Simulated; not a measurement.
# A single-molecule junction: 2,7-naphthalene with amine ends, between Au (111) faces with adatoms

Where do the molecule's levels lie against the Fermi level, and what passes?

Program: an electronic-structure code. Level of theory: DFT PBE, plane waves, PAW; relaxation of a junction, electrodes held but for their tips, in the first sound run; inputs show where later runs differ. Results are calculated unless marked as measured.

## (1) Starting point

The cell holds 96 atoms: 74 Au, 2 N, 10 C and 10 H. Its edges and angles: a = 8.825 Å, b = 8.825 Å, c = 30.391 Å, α = 90.0°, β = 90.0°, γ = 60.0°. Electrodes: Au (111) 3x3 face with an adatom; the apex atoms were set 9.111 Å apart; the free molecule is Nc1ccc2ccc(N)cc2c1. Regions: lower lead, 37 atoms (37 Au); bridge, 22 atoms (2 N, 10 C and 10 H); upper lead, 37 atoms (37 Au). The structure is stacked along c, and the current runs across the ab planes.

## (2) Relaxation of the scattering region

The bridge and the electrodes' tips relax, while 72 atoms stay at the lead's spacing, so that the ends still repeat as a lead.

input.yaml

```yaml
crystal:
  lattice:
    - [8.8246926292, 0.0, 0.0]
    - [4.4123463146, 7.6424079975, 0.0]
    - [0.0, 0.0, 30.3906416952]
  atoms:
    - { symbol: Au, position: [0.722222222, 0.722222222, 0.0] }
    - { symbol: Au, position: [0.722222222, 0.055555556, 0.0] }
    - { symbol: Au, position: [0.722222222, 0.388888889, 0.0] }
    - { symbol: Au, position: [0.055555556, 0.722222222, 0.0] }
    - { symbol: Au, position: [0.055555556, 0.055555556, 0.0] }
    - { symbol: Au, position: [0.055555556, 0.388888889, 0.0] }
    - { symbol: Au, position: [0.388888889, 0.722222222, 0.0] }
    - { symbol: Au, position: [0.388888889, 0.055555556, 0.0] }
    - { symbol: Au, position: [0.388888889, 0.388888889, 0.0] }
    - { symbol: Au, position: [0.833333333, 0.833333333, 0.079030155] }
    - { symbol: Au, position: [0.833333333, 0.166666667, 0.079030155] }
    - { symbol: Au, position: [0.833333333, 0.5, 0.079030155] }
    - { symbol: Au, position: [0.166666667, 0.833333333, 0.079030155] }
    - { symbol: Au, position: [0.166666667, 0.166666667, 0.079030155] }
    - { symbol: Au, position: [0.166666667, 0.5, 0.079030155] }
    - { symbol: Au, position: [0.5, 0.833333333, 0.079030155] }
    - { symbol: Au, position: [0.5, 0.166666667, 0.079030155] }
    - { symbol: Au, position: [0.5, 0.5, 0.079030155] }
    - { symbol: Au, position: [0.944444444, 0.944444444, 0.15806031] }
    - { symbol: Au, position: [0.944444444, 0.277777778, 0.15806031] }
    - { symbol: Au, position: [0.944444444, 0.611111111, 0.15806031] }
    - { symbol: Au, position: [0.277777778, 0.944444444, 0.15806031] }
    - { symbol: Au, position: [0.277777778, 0.277777778, 0.15806031] }
    - { symbol: Au, position: [0.277777778, 0.611111111, 0.15806031] }
    - { symbol: Au, position: [0.611111111, 0.944444444, 0.15806031] }
    - { symbol: Au, position: [0.611111111, 0.277777778, 0.15806031] }
    - { symbol: Au, position: [0.611111111, 0.611111111, 0.15806031] }
    - { symbol: Au, position: [0.055555556, 0.055555556, 0.237090465] }
    - { symbol: Au, position: [0.055555556, 0.388888889, 0.237090465] }
    - { symbol: Au, position: [0.055555556, 0.722222222, 0.237090465] }
[... 7 lines left out ...]
    - { symbol: "N", position: [0.362387786, 0.728707457, 0.354840176] }
    - { symbol: C, position: [0.315756452, 0.66357249, 0.391263728] }
    - { symbol: C, position: [0.162127442, 0.655171859, 0.390596826] }
    - { symbol: C, position: [0.121612623, 0.577055589, 0.425175717] }
    - { symbol: C, position: [0.237648767, 0.499999933, 0.460484913] }
    - { symbol: C, position: [0.198668363, 0.422944226, 0.495794111] }
    - { symbol: C, position: [0.317299488, 0.344828007, 0.530373] }
    - { symbol: C, position: [0.479329066, 0.3364275, 0.529706092] }
    - { symbol: C, position: [0.515244456, 0.41994619, 0.495548029] }
    - { symbol: C, position: [0.397471292, 0.499999991, 0.460484909] }
    - { symbol: C, position: [0.435190564, 0.580053859, 0.425421787] }
    - { symbol: "N", position: [0.591095387, 0.271292597, 0.566129644] }
    - { symbol: H, position: [0.258389826, 0.820192143, 0.337509659] }
    - { symbol: H, position: [0.449958887, 0.767908868, 0.3619218] }
    - { symbol: H, position: [0.071698502, 0.710083072, 0.363151762] }
    - { symbol: H, position: [0.999152234, 0.575670624, 0.424082456] }
    - { symbol: H, position: [0.074823053, 0.424329117, 0.496887378] }
    - { symbol: H, position: [0.281781815, 0.289916763, 0.557818066] }
    - { symbol: H, position: [0.637006218, 0.422762505, 0.496115662] }
    - { symbol: H, position: [0.559768594, 0.577237664, 0.424854156] }
    - { symbol: H, position: [0.578582236, 0.179807807, 0.583460145] }
    - { symbol: H, position: [0.717867864, 0.232091287, 0.55904801] }
[... 29 lines left out ...]
    - { symbol: Au, position: [0.611111111, 0.944444444, 0.920969845] }
    - { symbol: Au, position: [0.611111111, 0.277777778, 0.920969845] }
    - { symbol: Au, position: [0.944444444, 0.611111111, 0.920969845] }
    - { symbol: Au, position: [0.944444444, 0.944444444, 0.920969845] }
    - { symbol: Au, position: [0.944444444, 0.277777778, 0.920969845] }
    - { symbol: Au, position: [0.277777778, 0.611111111, 0.920969845] }
    - { symbol: Au, position: [0.277777778, 0.944444444, 0.920969845] }
    - { symbol: Au, position: [0.277777778, 0.277777778, 0.920969845] }
kpoints:
  mp_grid: { grid: [2, 2, 1] }
scf:
  occupations: { method: fermi_dirac, width: 0.1 }
hamiltonian:
  xc: pbe
relax:
  constraints:
    - { sites: [0, 1, 2, 3, 4, 5, 6, 7, 8, 9, 10, 11, 12, 13, 14, 15, 16, 17, 18, 19, 20, 21, 22, 23, 24, 25, 26, 27, 28, 29, 30, 31, 32, 33, 34, 35, 60, 61, 62, 63, 64, 65, 66, 67, 68, 69, 70, 71, 72, 73, 74, 75, 76, 77, 78, 79, 80, 81, 82, 83, 84, 85, 86, 87, 88, 89, 90, 91, 92, 93, 94, 95] }
  f_tol: 0.05
  max_steps: 35
```

On the command line:

```console
dft run input.yaml --threads 16 --pin off --max-ram 61440MiB --backend cuda --events-out ev --progress --plain --runs-dir out --max-vram 78GiB
```

Numbers of over 12 decimals in the logs are rounded to 6 here.

Log:

```text
Warning: the atoms were moved onto the symmetric positions of the space group found under crystal.symmetry.tolerance 1.0e-5 (fractional; no operation is sought that the atoms, as they stand in a round, miss by more than twice it, and no atom is moved by as much as it), and the run uses the moved positions. Before a round's move an operation carried an atom to 2.41e-6 Å from where it should land, the largest such dist [...]
[...]
SCF 1 converged in 8 iterations: F = -976478.312150 eV  dr2 = 7.53e-6
[...]
SCF 2 converged in 6 iterations: F = -976478.573041 eV  dr2 = 8.96e-6
[...]
SCF 3 converged in 6 iterations: F = -976478.661872 eV  dr2 = 8.93e-6
[...]
SCF 4 converged in 6 iterations: F = -976478.674561 eV  dr2 = 1.18e-6
[...]
SCF 5 converged in 9 iterations: F = -976478.703591 eV  dr2 = 7.70e-8
[...]
SCF 6 converged in 8 iterations: F = -976478.720724 eV  dr2 = 4.55e-7
[...]
SCF 7 converged in 7 iterations: F = -976478.739655 eV  dr2 = 1.15e-5
[...]
SCF 8 converged in 7 iterations: F = -976478.751826 eV  dr2 = 4.51e-6
[...]
SCF 9 converged in 7 iterations: F = -976478.760564 eV  dr2 = 5.02e-6
[...]
SCF 10 converged in 6 iterations: F = -976478.765461 eV  dr2 = 5.66e-6
[...]
SCF 11 converged in 6 iterations: F = -976478.767520 eV  dr2 = 1.46e-6
[...]
SCF 12 converged in 7 iterations: F = -976478.767901 eV  dr2 = 3.64e-8
[...]
SCF converged after 7 iterations
[...]
- { symbol: C, position: [0.236915, 0.638037, 0.388736] }
    - { symbol: C, position: [0.078340, 0.634125, 0.387733] }
    - { symbol: C, position: [0.032989, 0.567287, 0.423095] }
    - { symbol: C, position: [0.143073, 0.500000, 0.460485] }
    - { symbol: C, position: [0.100276, 0.432713, 0.497875] }
    - { symbol: C, position: [0.212465, 0.365875, 0.533237] }
    - { symbol: C, position: [0.374952, 0.361963, 0.532234] }
    - { symbol: C, position: [0.419819, 0.428781, 0.496760] }
    - { symbol: C, position: [0.305840, 0.500000, 0.460485] }
    - { symbol: C, position: [0.348599, 0.571219, 0.424210] }
    - { symbol: N, position: [0.490553, 0.296372, 0.568928] }
    - { symbol: H, position: [0.189118, 0.765584, 0.329281] }
    - { symbol: H, position: [0.330189, 0.787015, 0.360984] }
    - { symbol: H, position: [-0.00663467, 0.684329, 0.358959] }
    - { symbol: H, position: [0.910182, 0.565634, 0.422512] }
    - { symbol: H, position: [-0.024185, 0.434366, 0.498458] }
    - { symbol: H, position: [0.177695, 0.315671, 0.562010] }
    - { symbol: H, position: [0.542939, 0.430011, 0.496891] }
    - { symbol: H, position: [0.472950, 0.569989, 0.424079] }
    - { symbol: H, position: [0.454702, 0.234416, 0.591689] }
    - { symbol: H, position: [0.617204, 0.212985, 0.559986] }
    - { symbol: Au, position: [0.513193, 0.496643, 0.613758] }
    - { symbol: Au, position: [0.277778, 0.277777778, 0.683879] }
    - { symbol: Au, position: [0.277778, 0.611111, 0.683879] }
    - { symbol: Au, position: [0.277778, 0.944444, 0.683879] }
    - { symbol: Au, position: [0.611111, 0.277777778, 0.683879] }
    - { symbol: Au, position: [0.611111111, 0.611111, 0.683879] }
    - { symbol: Au, position: [0.611111, 0.944444, 0.683879] }
    - { symbol: Au, position: [0.944444, 0.277777778, 0.683879] }
    - { symbol: Au, position: [0.944444, 0.611111, 0.683879] }
    - { symbol: Au, position: [0.944444, 0.944444, 0.683879] }
    - { symbol: Au, position: [0.388889, 0.388889, 0.762910] }
    - { symbol: Au, position: [0.388889, 0.722222222, 0.762910] }
    - { symbol: Au, position: [0.388889, 0.055556, 0.762910] }
    - { symbol: Au, position: [0.722222, 0.388889, 0.762910] }
    - { symbol: Au, position: [0.722222, 0.722222222, 0.762910] }
    - { symbol: Au, position: [0.722222, 0.055556, 0.762910] }
    - { symbol: Au, position: [0.055556, 0.388889, 0.762910] }
    - { symbol: Au, position: [0.055556, 0.722222222, 0.762910] }
    - { symbol: Au, position: [0.055556, 0.055556, 0.762910] }
    - { symbol: Au, position: [0.500000, 0.500000, 0.841940] }
    - { symbol: Au, position: [0.500000, 0.833333, 0.841940] }
    - { symbol: Au, position: [0.5, 0.166667, 0.841940] }
    - { symbol: Au, position: [0.833333, 0.500000, 0.841940] }
    - { symbol: Au, position: [0.833333, 0.833333, 0.841940] }
    - { symbol: Au, position: [0.833333, 0.166667, 0.841940] }
    - { symbol: Au, position: [0.166666667, 0.500000, 0.841940] }
    - { symbol: Au, position: [0.166667, 0.833333, 0.841940] }
    - { symbol: Au, position: [0.166667, 0.166667, 0.841940] }
    - { symbol: Au, position: [0.611111111, 0.611111, 0.920970] }
    - { symbol: Au, position: [0.611111, 0.944444, 0.920970] }
    - { symbol: Au, position: [0.611111, 0.277777778, 0.920970] }
    - { symbol: Au, position: [0.944444, 0.611111, 0.920970] }
    - { symbol: Au, position: [0.944444, 0.944444, 0.920970] }
    - { symbol: Au, position: [0.944444, 0.277777778, 0.920970] }
    - { symbol: Au, position: [0.277778, 0.611111, 0.920970] }
    - { symbol: Au, position: [0.277778, 0.944444, 0.920970] }
    - { symbol: Au, position: [0.277778, 0.277777778, 0.920970] }
```

Wall time 21 s (1 × NVIDIA GB200 with 16 threads of Arm Neoverse V2, shared host); peak memory 1.8 GiB; 58 s of CPU time.

Step by step:

```csv
step,energy less that of the first step (eV),largest force component (eV/Å)
1,0.0000,1.3881
2,-0.2609,0.6694
3,-0.3497,0.2173
4,-0.3624,0.1172
5,-0.3914,0.1634
6,-0.4086,0.2085
7,-0.4275,0.3161
8,-0.4397,0.3194
9,-0.4484,0.2789
10,-0.4533,0.1955
11,-0.4554,0.0635
12,-0.4558,0.0111
```

The atoms that moved most (Å):

```
atom      dx      dy      dz  length
 H59  -0.973  -0.146   0.028   0.984
 H51  -0.973   0.146  -0.028   0.984
 H58  -0.852   0.417   0.250   0.981
 H50  -0.852  -0.417  -0.250   0.981
 C44  -0.832   0.161   0.087   0.852
 C40  -0.832  -0.161  -0.087   0.852
 H55  -0.805   0.197   0.127   0.838
 H52  -0.805  -0.197  -0.127   0.838
```

Numbers from this step:

```yaml
energy_at_zero_smearing: -976478.1662 eV
```

The largest force component on a free atom ends at 0.011 eV/Å, under the limit of 0.05. The apex atoms end 9.32 Å apart, and their nearest bridge atoms lie at 2.32 Å (Au–N) and 2.32 Å (Au–N).

(Part 1 of 3 ends here.)

[Logs are printed without paths, hosts, clocks, repeated set-up lines and the standing remarks that a program may print on its own settings, such as how far it seeks lower states.]

[Hosts, paths, dates, database ids (printed as entryN), source tags and the programs' standing remarks are cut or masked in the printed files.]
